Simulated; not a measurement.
# The stack of Bi2Te3 quintuple layer under 1T-BiTeI, shifted by two thirds of the diagonal between two gates, part 2 of 3

Aim: screening and gap of the neutral stack of Bi2Te3 quintuple layer under 1T-BiTeI, shifted by two thirds of the diagonal between oppositely charged gates.

Plane-wave DFT, r2SCAN-D4, built-in PAW.

So far. Step 2 (Relaxing the slab): The lattice constant a goes from 4.409 to 4.379 Å.

### 3. Gated layer, displacement field 0

The slab is cut off from its images along the normal. Two sheets of opposite charge stand for the gates, so the stack stays neutral in a displacement field; barriers ahead of the sheets keep electrons from leaking to them. The uncharged case sets the zero.

input.yaml reads:

```yaml
crystal:
  lattice:
    - [4.3791162623, 0.0, 0.0]
    - [-2.1895581312, 3.7924259293, 0.0]
    - [0.0, 0.0, 58.390093295]
  atoms:
    - { symbol: Te, position: [0.3333333333, 0.6666666667, 0.3742073144] }
    - { symbol: Bi, position: [0.6666666667, 0.3333333333, 0.4035506733] }
    - { symbol: Te, position: [0.0, 0.0, 0.4387881967] }
    - { symbol: Bi, position: [0.3333333333, 0.6666666667, 0.4740138726] }
    - { symbol: Te, position: [0.6666666667, 0.3333333333, 0.5033690819] }
    - { symbol: I, position: [0.3333333333, 0.6666666667, 0.5612432645] }
    - { symbol: Bi, position: [0.6666666667, 0.3333333333, 0.5967060305] }
    - { symbol: Te, position: [0.0, 0.0, 0.6257926856] }
  periodic: [true, true, false]
  symmetry: { detect: true }
kpoints:
  mp_grid: { grid: [18, 18, 1] }
  band_path:
    path: [[0, 0, 0], [0.5, 0, 0], [0.33333333, 0.33333333, 0], [0, 0, 0]]
    npoints: 16
hamiltonian:
  xc: r2scan
  dispersion: d4
scf:
  occupations: { method: fermi_dirac, width: 0.02585 }
  convergence: { dr2_threshold: 1.0e-10 }
output:
  forces: true
  eigenvalues: true
  dos: { projected: true, e_range: [-3, 3], de: 0.01 }
  write_potential: true
  write_density: true
  volumetric_format: npy
  elf: true
external_charges:
  - { charge: 0, barrier: 10, axis: 3, height: 39.04, sigma: 0.25 }
  - { charge: 0, barrier: 10, axis: 3, height: 19.35, sigma: 0.25 }
```

On the command line:

```
dft run input.yaml --threads 4 --pin off --max-ram 12288MiB --backend cpu --events-out ev --progress --plain --runs-dir out
```

Numbers of over 12 decimals in the logs are rounded to 6 here.

Log:

```text
[...]
Crystal: 8 atoms, lattice volume = 969.712 Å³
Basis set: ecut = 500 eV, 24291 PW (Γ), exchange–correlation on 128×128×1728 points (64 copies of the dense FFT grid, shifted against one another)
Bands: 76, of which v1, the nominal top of the filled ones, is band 63 counted from 1 (62 counted from 0)
Symmetry: 6 space group operations
[...]
k-points: 37 of 324 (time reversal used)
[...]
SCF iter   1: F=—  HF=-72743.817884 eV  |F-HF|=—  |Δ(HF+E_count)|=         —  Δρ=1.86e-3  dr2=1.00e-1  dr2_τ=1.02e-2  ethr=1.77e-3  ⟨swp⟩=20.7  Hψ=21713  notcnv=0  defer=25
[...]
SCF iter  17: F=-72743.845448 eV  HF=-72743.845448 eV  |F-HF|=9.60e-10  |Δ(HF+E_count)|=  8.73e-11  Δρ=2.84e-8  dr2=1.77e-11  dr2_τ=1.76e-13  ethr=1.00e-12  ⟨swp⟩=30.8  Hψ=22789  notcnv=0
SCF 1 converged in 17 iterations: F = -72743.845448 eV  dr2 = 1.77e-11
[...]
NSCF: frozen V_eff on 49 k-points
[...]
SCF converged after 17 iterations
Free energy (F): -72743.845448 eV
[...]
Internal energy: -72743.845448 eV  (E = F + TS)
E sigma→0 (E₀):  -72743.845448 eV
Fermi energy:    -4.411182 eV
[...]
--- Forces (eV/Å), atoms and charges each counted from 1 ---
  atom   1  Te    -0.00000000     0.00000000     0.23580752
  atom   2  Bi     0.00000000    -0.00000000     0.02037029
  atom   3  Te    -0.00000000    -0.00000000    -0.00173105
  atom   4  Bi    -0.00000000     0.00000000     0.00134330
  atom   5  Te     0.00000000    -0.00000000    -0.00175717
  atom   6  I      0.00000000     0.00000000     0.00539113
  atom   7  Bi    -0.00000000     0.00000000    -0.02461590
  atom   8  Te     0.00000000    -0.00000000    -0.23393594
  external charge   1     0.00000000     0.00000000     0.25397978
  external charge   2     0.00000000     0.00000000    -0.25485406
  max |Σ_I F_I| component, the external charges' with the atoms': 2.10e-6 eV/Å
--- Band table (eV; the first three rows and the last of 37) ---
  k-point 0: bands = [... 59 lower, -5.7213, -5.4474, -5.4474, -5.3585, -3.8484, -3.7056, -3.3580, -3.3580, ... 9 higher]
  k-point 1: bands = [... 59 lower, -5.7562, -5.4519, -5.4253, -5.1661, -3.7176, -3.5788, -3.3848, -3.3055, ... 9 higher]
  k-point 2: bands = [... 59 lower, -5.7407, -5.3948, -5.2332, -5.1214, -3.6148, -3.4757, -3.1692, -3.0884, ... 9 higher]
  k-point 36: bands = [... 59 lower, -6.2826, -6.2701, -5.4808, -5.4793, -2.9147, -2.6093, -2.2849, -2.1402, ... 9 higher]
```

Wall time 8 min (4 threads of Intel Xeon Platinum 8259CL at 2.50GHz (Skylake/Cascade Lake), shared host); peak memory 5.9 GiB; 31 min of CPU time.

This step gave:

- gap on the k-mesh: 1.211 eV
- gap along the path: 1.212 eV
- smallest direct gap along the path: 1.439 eV
- gap, the smaller of path and mesh: 1.211 eV
- potential beyond the upper barrier and gate, less the barrier, from the Fermi level: 4.199 eV

Running mean over a fixed 2.6 Å (it still follows the layers) of the planar mean; beyond a gate it holds the 10 eV model barrier. Electron's electrostatic potential energy less the Fermi level against z:

```tsv
z (Å)	electron's electrostatic potential energy less the Fermi level (eV)
6	14.6
8	14.6
10	14.6
12	14.6
14	14.6
16	14.6
18	14.1
20	6.08
22	-1.77
24	-5.12
26	-1.48
28	-5.05
30	1.37
32	1.39
34	-4.79
36	-4.18
38	3.71
40	12.5
42	14.2
44	14.2
46	14.2
48	14.2
50	14.2
52	14.2
54	14.2
```

The density of states has structure finer than the step of the table below, so its rows give means over 0.2 eV, whole bins alone (the curve runs from -3 to 2.56 eV). Peaks (eV: height): -2.43: 17.7, -1.63: 24.9, -1.32: 16.0, -1.24: 15.1, 1.87: 14.7, 2.13: 15.8, 2.44: 15.1.

Table of density of states by energy, zero at the Fermi level of the run, which the smearing sets inside the gap; means over each step:

```tsv
energy (eV)	density of states (states/eV a cell)
-2.8	8.11
-2.6	9.39
-2.4	9.75
-2.2	7.94
-2.0	6.44
-1.8	6.83
-1.6	8.59
-1.4	6.08
-1.2	8.27
-1.0	6.49
-0.8	3.99
-0.6	1.58
-0.4	0
-0.2	0
0.0	0
0.2	0
0.4	0
0.6	0.101
0.8	0.781
1.0	2.69
1.2	6.09
1.4	8.98
1.6	8.93
1.8	9.66
2.0	9.65
2.2	6.45
2.4	8.25
```

Projected DOS per atom over height of the atomic layer and energy from the Fermi level. Layers: Te Bi Te Bi Te I Bi Te from below.

Ten even steps from '0' (0.00 states/eV) to '9' (2.73 states/eV), each cell a mean:
```
12110296
23032174
45064174
45054163
35053173
13031041
01010010
00000000
00000000
00000000
00000000
00000000
10101000
40504000
61906000
50705103
50605314
31112617
21112807
42223908
42223816
53235313
```
Columns: height of the atomic layer (Å) from 21.9 to 36.5 (not evenly spaced); rows upwards: energy from the Fermi level (eV) from -2.98 to 2.52.

The electronic bands at the labelled points (eV, zero at the Fermi level of the run, which the smearing sets inside the gap):

```tsv
point	band 60	band 61	band 62	band 63	band 64	band 65	band 66	band 67
Γ	-1.31	-1.04	-1.04	-0.95	0.56	0.71	1.05	1.05
halfway	-1.65	-1.51	-1.06	-0.75	1.02	1.27	1.62	1.81
M	-2.14	-1.66	-1.32	-1.26	1.05	1.26	1.76	1.89
halfway	-1.88	-1.62	-1.28	-1.01	1.49	1.66	1.92	1.94
K	-1.87	-1.86	-1.07	-1.07	1.50	1.80	2.13	2.27
halfway	-1.47	-1.31	-0.95	-0.85	1.28	1.41	1.79	1.81
Γ	-1.31	-1.04	-1.04	-0.95	0.56	0.71	1.05	1.05
```

Force by atom:

```tsv
atom	x (eV/Å)	y (eV/Å)	z (eV/Å)	size
Te1	0.000	0.000	0.236	0.236
Bi2	0.000	0.000	0.020	0.020
Te3	0.000	0.000	-0.002	0.002
Bi4	0.000	0.000	0.001	0.001
Te5	0.000	0.000	-0.002	0.002
I6	0.000	0.000	0.005	0.005
Bi7	0.000	0.000	-0.025	0.025
Te8	0.000	0.000	-0.234	0.234
```

Electrostatic potential energy in the ca plane at fractional y = 0.667, with atoms of Te and Bi and I within 0.2 Å of it. With pseudopotentials it is smooth inside the atoms' cores, unlike the true potential.

Ten even steps from '0' (-38 eV) to '9' (10 eV), each cell a mean:
```
99999999999998877777777666677666777777776677
99999999999998877777776666666666777777766667
99999999999998877777777666667666777777766677
99999999999998877777777666677777777667776777
99999999999998877765566777777777766555677777
99999999999998877643335677777777763112567777
99999999999998877448963677777777640000257777
99999999999998876369993577777777630000156777
99999999999998877459973577777777630000157777
99999999999998877535534677777777652000367777
99999999999998877754446777777777765334667777
99999999999998877776667766777777776666677777
```
Columns run along c (16.0 Å, from fractional 0.25 to 0.53 of the cell; values clipped at the 3rd and 97th percentile), rows up along a (4.4 Å). Atoms in or near the plane, at fractional coordinates: Te at (0.37, 0.33), Bi at (0.47, 0.33).

ELF in the ca plane at fractional y = 0.667, with atoms of Te and Bi and I within 0.2 Å of it. It is the smooth field of the valence electrons, not physical close to the nuclei.

Values, 7 rows by 16 columns, each cell a mean:
```
0.00 0.00 0.00 0.00 0.00 0.03 0.16 0.24 0.27 0.31 0.54 0.64 0.23 0.25 0.61 0.66
0.00 0.00 0.00 0.00 0.00 0.03 0.16 0.24 0.28 0.30 0.55 0.64 0.23 0.25 0.61 0.65
0.00 0.00 0.00 0.00 0.02 0.33 0.65 0.60 0.42 0.18 0.37 0.43 0.29 0.34 0.46 0.43
0.00 0.00 0.00 0.00 0.05 0.59 0.64 0.32 0.53 0.12 0.09 0.18 0.40 0.35 0.27 0.10
0.00 0.00 0.00 0.00 0.07 0.66 0.51 0.05 0.50 0.14 0.02 0.17 0.32 0.22 0.26 0.03
0.00 0.00 0.00 0.00 0.05 0.60 0.64 0.31 0.53 0.11 0.09 0.18 0.40 0.35 0.26 0.09
0.00 0.00 0.00 0.00 0.02 0.34 0.67 0.61 0.43 0.17 0.37 0.43 0.30 0.34 0.46 0.42
```
Columns run along c (16.0 Å, from fractional 0.25 to 0.53 of the cell), rows up along a (4.4 Å). Atoms in or near the plane, at fractional coordinates: Te at (0.37, 0.33), Bi at (0.47, 0.33).

Valence density in the ca plane at fractional y = 0.667, with atoms of Te and Bi and I within 0.2 Å of it. It is the smooth field of the valence electrons, not physical close to the nuclei.

Ten steps, logarithmic in the rise over the least value, from '0' (0 e/Å³) to '9' (16 e/Å³), each cell a mean:
```
11111111111000111111000000000011111222110000
11111122211000111221100000000011222222210000
11111122111000111211100000000011122222110000
11111111111111111111000000111111111111110000
11100011111122211110000012222111111111000000
11000000012345421100000123443211000000000000
21000000013577641000000135886321000000000000
21000000013688742000000237998421000000000000
21000000013677742000000136997421000000000000
11000000012466531000000124664321000000000000
11000000111233221100000012333211000000000000
11111111111111111111000001111111111111100000
```
Columns run along c (16.0 Å, from fractional 0.40 to 0.67 of the cell), rows up along a (4.4 Å). Atoms in or near the plane, at fractional coordinates: Bi at (0.47, 0.33), I at (0.56, 0.33).

The gap, the smaller of path and mesh, is 1.211 eV.

### 4. Gated layer, displacement field 0.543 V/nm

Changes to input.yaml since step 3:

```diff
@@ -30,3 +30,2 @@
   eigenvalues: true
-  dos: { projected: true, e_range: [-3, 3], de: 0.01 }
   write_potential: true
@@ -34,5 +33,6 @@
   volumetric_format: npy
-  elf: true
 external_charges:
   - { charge: 0, barrier: 10, axis: 3, height: 39.04, sigma: 0.25 }
+  - { charge: -0.004982, axis: 3, height: 40.54, sigma: 0.33 }
   - { charge: 0, barrier: 10, axis: 3, height: 19.35, sigma: 0.25 }
+  - { charge: 0.004982, axis: 3, height: 17.85, sigma: 0.33 }
```

Log:

```text
[...]
Crystal: 8 atoms, lattice volume = 969.712 Å³
Basis set: ecut = 500 eV, 24291 PW (Γ), exchange–correlation on 128×128×1728 points (64 copies of the dense FFT grid, shifted against one another)
Bands: 76, of which v1, the nominal top of the filled ones, is band 63 counted from 1 (62 counted from 0)
Symmetry: 6 space group operations
[...]
k-points: 37 of 324 (time reversal used)
[...]
SCF iter   1: F=—  HF=-72743.850539 eV  |F-HF|=—  |Δ(HF+E_count)|=         —  Δρ=2.08e-3  dr2=6.35e-1  dr2_τ=1.02e-2  ethr=1.77e-3  ⟨swp⟩=19.9  Hψ=20923  notcnv=0  defer=47
[...]
SCF iter  19: F=-72743.846655 eV  HF=-72743.846655 eV  |F-HF|=1.46e-10  |Δ(HF+E_count)|=  7.71e-10  Δρ=4.54e-8  dr2=3.75e-11  dr2_τ=5.54e-13  ethr=1.00e-12  ⟨swp⟩=28.8  Hψ=27327  notcnv=0
SCF 1 converged in 19 iterations: F = -72743.846655 eV  dr2 = 3.75e-11
[...]
SCF converged after 19 iterations
Free energy (F): -72743.846655 eV
[...]
Internal energy: -72743.846655 eV  (E = F + TS)
E sigma→0 (E₀):  -72743.846655 eV
Fermi energy:    -4.426480 eV
[...]
--- Forces (eV/Å), atoms and charges each counted from 1 ---
  atom   1  Te     0.00000000     0.00000000     0.23443539
  atom   2  Bi     0.00000000    -0.00000000     0.03249826
  atom   3  Te    -0.00000000    -0.00000000    -0.01641901
  atom   4  Bi    -0.00000000     0.00000000     0.01251021
  atom   5  Te    -0.00000000    -0.00000000    -0.00521591
  atom   6  I      0.00000000     0.00000000    -0.00484186
  atom   7  Bi    -0.00000000     0.00000000    -0.01034832
  atom   8  Te    -0.00000000    -0.00000000    -0.23491216
  external charge   1     0.00000000     0.00000000     0.25059966
  external charge   2     0.00000000     0.00000000    -0.00013600
  external charge   3     0.00000000     0.00000000    -0.25830553
  external charge   4     0.00000000     0.00000000     0.00013437
  max |Σ_I F_I| component, the external charges' with the atoms': 9.01e-7 eV/Å
--- Band table (eV; the first three rows and the last of 37) ---
  k-point 0: bands = [... 59 lower, -5.7507, -5.4775, -5.4775, -5.3779, -3.8503, -3.7042, -3.3880, -3.3880, ... 9 higher]
  k-point 1: bands = [... 59 lower, -5.7831, -5.4772, -5.4554, -5.1906, -3.7029, -3.5943, -3.4102, -3.3352, ... 9 higher]
  k-point 2: bands = [... 59 lower, -5.7131, -5.4249, -5.2603, -5.1498, -3.6232, -3.4640, -3.1982, -3.0566, ... 9 higher]
  k-point 36: bands = [... 59 lower, -6.2984, -6.2571, -5.5084, -5.5074, -2.9426, -2.5854, -2.3106, -2.1614, ... 9 higher]
```

Run time: 8.5 min. Hardware: 4 threads; peak memory 4.9 GiB.

Numbers from this step:

```
gap on the k-mesh                                                                   : 1.238 eV
gap along the path                                                                  : 1.240 eV
smallest direct gap along the path                                                  : 1.464 eV
gap, the smaller of path and mesh                                                   : 1.238 eV
potential beyond the upper barrier and gate, less the barrier, from the Fermi level : 4.407 eV
```

The electronic bands at the labelled points (eV, zero at the Fermi level of the run, which the smearing sets inside the gap):

```tsv
point	band 60	band 61	band 62	band 63	band 64	band 65	band 66	band 67
Γ	-1.32	-1.05	-1.05	-0.95	0.58	0.72	1.04	1.04
halfway	-1.62	-1.51	-1.07	-0.77	1.03	1.30	1.61	1.85
M	-2.10	-1.67	-1.33	-1.27	1.04	1.30	1.75	1.89
halfway	-1.84	-1.63	-1.30	-1.03	1.48	1.68	1.92	1.97
K	-1.87	-1.83	-1.08	-1.08	1.48	1.84	2.12	2.27
halfway	-1.43	-1.32	-0.97	-0.87	1.28	1.44	1.79	1.80
Γ	-1.32	-1.05	-1.05	-0.95	0.58	0.72	1.04	1.04
```

Force by atom:

```tsv
atom	x (eV/Å)	y (eV/Å)	z (eV/Å)	size
Te1	0.000	0.000	0.234	0.234
Bi2	0.000	0.000	0.032	0.032
Te3	0.000	0.000	-0.016	0.016
Bi4	0.000	0.000	0.013	0.013
Te5	0.000	0.000	-0.005	0.005
I6	0.000	0.000	-0.005	0.005
Bi7	0.000	0.000	-0.010	0.010
Te8	0.000	0.000	-0.235	0.235
```

The gap, the smaller of path and mesh, is 1.238 eV.

### 5. Gated layer, displacement field 1.09 V/nm

Changes to input.yaml since step 4:

```diff
@@ -35,4 +35,4 @@
   - { charge: 0, barrier: 10, axis: 3, height: 39.04, sigma: 0.25 }
-  - { charge: -0.004982, axis: 3, height: 40.54, sigma: 0.33 }
+  - { charge: -0.009964, axis: 3, height: 40.54, sigma: 0.33 }
   - { charge: 0, barrier: 10, axis: 3, height: 19.35, sigma: 0.25 }
-  - { charge: 0.004982, axis: 3, height: 17.85, sigma: 0.33 }
+  - { charge: 0.009964, axis: 3, height: 17.85, sigma: 0.33 }
```

Log:

```text
[...]
Crystal: 8 atoms, lattice volume = 969.712 Å³
Basis set: ecut = 500 eV, 24291 PW (Γ), exchange–correlation on 128×128×1728 points (64 copies of the dense FFT grid, shifted against one another)
Bands: 76, of which v1, the nominal top of the filled ones, is band 63 counted from 1 (62 counted from 0)
Symmetry: 6 space group operations
[...]
k-points: 37 of 324 (time reversal used)
[...]
--- Band table (eV; the first three rows and the last of 37) ---
  k-point 0: bands = [... 59 lower, -5.7796, -5.5080, -5.5080, -5.3962, -3.8635, -3.6918, -3.4185, -3.4185, ... 9 higher]
  k-point 1: bands = [... 59 lower, -5.8072, -5.5020, -5.4858, -5.2145, -3.7024, -3.5976, -3.4358, -3.3657, ... 9 higher]
  k-point 2: bands = [... 59 lower, -5.6857, -5.4553, -5.2874, -5.1778, -3.6409, -3.4439, -3.2284, -3.0746, ... 9 higher]
  k-point 36: bands = [... 59 lower, -6.3267, -6.2321, -5.5377, -5.5336, -2.9712, -2.5646, -2.3374, -2.1800, ... 9 higher]
[key lines of the parts left out:]
SCF converged after 22 iterations
Free energy (F): -72743.846042 eV
Fermi energy:    -4.447534 eV
```

Wall time 8.3 min (4 threads); peak memory 4.9 GiB.

The electronic bands at the labelled points (eV, zero at the Fermi level of the run, which the smearing sets inside the gap):

```tsv
point	band 60	band 61	band 62	band 63	band 64	band 65	band 66	band 67
Γ	-1.33	-1.06	-1.06	-0.95	0.58	0.76	1.03	1.03
halfway	-1.60	-1.48	-1.08	-0.78	1.04	1.33	1.60	1.91
M	-2.05	-1.67	-1.34	-1.28	1.04	1.35	1.74	1.88
halfway	-1.79	-1.64	-1.30	-1.03	1.47	1.69	1.93	2.01
K	-1.88	-1.78	-1.09	-1.09	1.48	1.88	2.11	2.27
halfway	-1.38	-1.33	-0.97	-0.88	1.28	1.49	1.79	1.79
Γ	-1.33	-1.06	-1.06	-0.95	0.58	0.76	1.03	1.03
```

The gap, the smaller of path and mesh, is 1.255 eV.

### 6. Gated layer, displacement field 2.17 V/nm

Changes to input.yaml since step 5:

```diff
@@ -30,2 +30,3 @@
   eigenvalues: true
+  dos: { projected: true, e_range: [-3, 3], de: 0.01 }
   write_potential: true
@@ -33,6 +34,7 @@
   volumetric_format: npy
+  elf: true
 external_charges:
   - { charge: 0, barrier: 10, axis: 3, height: 39.04, sigma: 0.25 }
-  - { charge: -0.009964, axis: 3, height: 40.54, sigma: 0.33 }
+  - { charge: -0.019929, axis: 3, height: 40.54, sigma: 0.33 }
   - { charge: 0, barrier: 10, axis: 3, height: 19.35, sigma: 0.25 }
-  - { charge: 0.009964, axis: 3, height: 17.85, sigma: 0.33 }
+  - { charge: 0.019929, axis: 3, height: 17.85, sigma: 0.33 }
```

Log:

```text
[...]
Crystal: 8 atoms, lattice volume = 969.712 Å³
Basis set: ecut = 500 eV, 24291 PW (Γ), exchange–correlation on 128×128×1728 points (64 copies of the dense FFT grid, shifted against one another)
Bands: 76, of which v1, the nominal top of the filled ones, is band 63 counted from 1 (62 counted from 0)
Symmetry: 6 space group operations
[...]
k-points: 37 of 324 (time reversal used)
[...]
--- Band table (eV; the first three rows and the last of 37) ---
  k-point 0: bands = [... 59 lower, -5.8324, -5.5697, -5.5697, -5.4298, -3.9091, -3.6490, -3.4808, -3.4808, ... 9 higher]
  k-point 1: bands = [... 59 lower, -5.8284, -5.5480, -5.5476, -5.2598, -3.7397, -3.5796, -3.4771, -3.4279, ... 9 higher]
  k-point 2: bands = [... 59 lower, -5.6334, -5.5170, -5.3403, -5.2324, -3.6897, -3.3924, -3.2903, -3.1275, ... 9 higher]
  k-point 36: bands = [... 59 lower, -6.3817, -6.1847, -5.5968, -5.5846, -3.0301, -2.5363, -2.3935, -2.2053, ... 9 higher]
[key lines of the parts left out:]
SCF converged after 21 iterations
Free energy (F): -72743.839349 eV
Fermi energy:    -4.499346 eV
```

It took 9.7 min on 4 threads; peak memory 5.9 GiB.

The gap, the smaller of path and mesh, is 1.269 eV.

### 7. Gated layer, displacement field 4.34 V/nm

Changes to input.yaml since step 6:

```diff
@@ -37,4 +37,4 @@
   - { charge: 0, barrier: 10, axis: 3, height: 39.04, sigma: 0.25 }
-  - { charge: -0.019929, axis: 3, height: 40.54, sigma: 0.33 }
+  - { charge: -0.039858, axis: 3, height: 40.54, sigma: 0.33 }
   - { charge: 0, barrier: 10, axis: 3, height: 19.35, sigma: 0.25 }
-  - { charge: 0.019929, axis: 3, height: 17.85, sigma: 0.33 }
+  - { charge: 0.039858, axis: 3, height: 17.85, sigma: 0.33 }
```

Log:

```text
[...]
Crystal: 8 atoms, lattice volume = 969.712 Å³
Basis set: ecut = 500 eV, 24291 PW (Γ), exchange–correlation on 128×128×1728 points (64 copies of the dense FFT grid, shifted against one another)
Bands: 76, of which v1, the nominal top of the filled ones, is band 63 counted from 1 (62 counted from 0)
Symmetry: 6 space group operations
[...]
k-points: 37 of 324 (time reversal used)
[...]
--- Band table (eV; the first three rows and the last of 37) ---
  k-point 0: bands = [... 59 lower, -5.8641, -5.6955, -5.6955, -5.4763, -4.0253, -3.6088, -3.6088, -3.5429, ... 9 higher]
  k-point 1: bands = [... 59 lower, -5.8178, -5.6734, -5.6038, -5.3300, -3.8564, -3.6476, -3.5558, -3.4245, ... 9 higher]
  k-point 2: bands = [... 59 lower, -5.6427, -5.5782, -5.4177, -5.3210, -3.8065, -3.4181, -3.2949, -3.2319, ... 9 higher]
  k-point 36: bands = [... 59 lower, -6.4659, -6.1090, -5.7160, -5.6716, -3.1535, -2.5555, -2.5125, -2.1860, ... 9 higher]
[key lines of the parts left out:]
SCF converged after 25 iterations
Free energy (F): -72743.804082 eV
Fermi energy:    -4.611621 eV
```

Run time: 9.3 min. Hardware: 4 threads; peak memory 5.9 GiB; 36 min of CPU time.

The gap, the smaller of path and mesh, is 1.256 eV.

(Part 2 of 3 ends here.)

[Logs are printed without paths, hosts, clocks, repeated set-up lines and the standing remarks that a program may print on its own settings, such as how far it seeks lower states.]

[Hosts, paths, dates, database ids (printed as entryN), source tags and the programs' standing remarks are cut or masked in the printed files.]

[Maps of the electrostatic potential energy from the program leave out the sawtooth potential of an applied field or a dipole correction, so their vacuum need not be flat; planar profiles and work functions include it.]

[The density of states shown here was stored with 400 of the rows of the run's finer table, so its peaks can read low, often by over a quarter, or be missed, and its means over a window can be off by a tenth or more.]
